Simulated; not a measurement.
Entries from a set of simulations; values are calculated unless marked as measured.

```
Stack of 1T-CrSeTe under ZrSi2P4, shifted by two thirds of the diagonal in a per
1.0
     3.54543    0.00000    0.00000
    -1.77272    3.07044    0.00000
     0.00000    0.00000   33.30273
Te Cr Se P Si Zr
1 1 1 4 2 1
Direct
  0.66667 0.33333 0.27025
  0.00000 0.00000 0.32529
  0.33333 0.66667 0.36542
  0.66667 0.33333 0.44314
  0.00000 0.00000 0.53949
  0.00000 0.00000 0.63352
  0.66667 0.33333 0.72975
  0.00000 0.00000 0.47269
  0.00000 0.00000 0.70032
  0.66667 0.33333 0.58657
# method: plane-wave DFT, LDA+U, built-in PAW (and 2 further levels or steps)
# program: unnamed code
# settings of one run: cutoff 420 eV, 18×18×1 k-mesh, smearing width 0.05 eV, collinear spin, 2 layers, PAW set soft 2, Hubbard terms Cr d U_eff 3 eV, starting moments -0.16 2.96 -0.23 -0.02 -0 -0.01 -0.01 -0 -0 -0 μB
# cost: 11 runs, 68 min in all on 4 threads of Arm Neoverse V2, shared host (the runs of this entry)
# notes: The run is spin-polarised, with a total moment of 2.64 μB a cell (absolute 4.03). The program’s warnings: filled band counts differ across k points, stability check not made and vacuum below Fermi. There is no gap over 0.03 eV, with or without the field. Spin-orbit coupling is left out, which matters for the bands of elements this heavy. The outer anions sit over the metal atoms, one of several polytypes of such layers and not the lowest for every compound.
# gap without field: none
# work function, upper face: 5.68 eV
# step between the vacuum levels: 0.308 eV
# equivalent conductor thickness, atoms held: 17.6 Å
# equivalent conductor thickness, atoms relaxed: 17.7 Å
```

[Logs are printed without paths, hosts, clocks, repeated set-up lines and the standing remarks that a program may print on its own settings, such as how far it seeks lower states.]

[Hosts, paths, dates, database ids (printed as entryN), source tags and the programs' standing remarks are cut or masked in the printed files.]

[Maps of the electrostatic potential energy from the program leave out the sawtooth potential of an applied field or a dipole correction, so their vacuum need not be flat; planar profiles and work functions include it.]
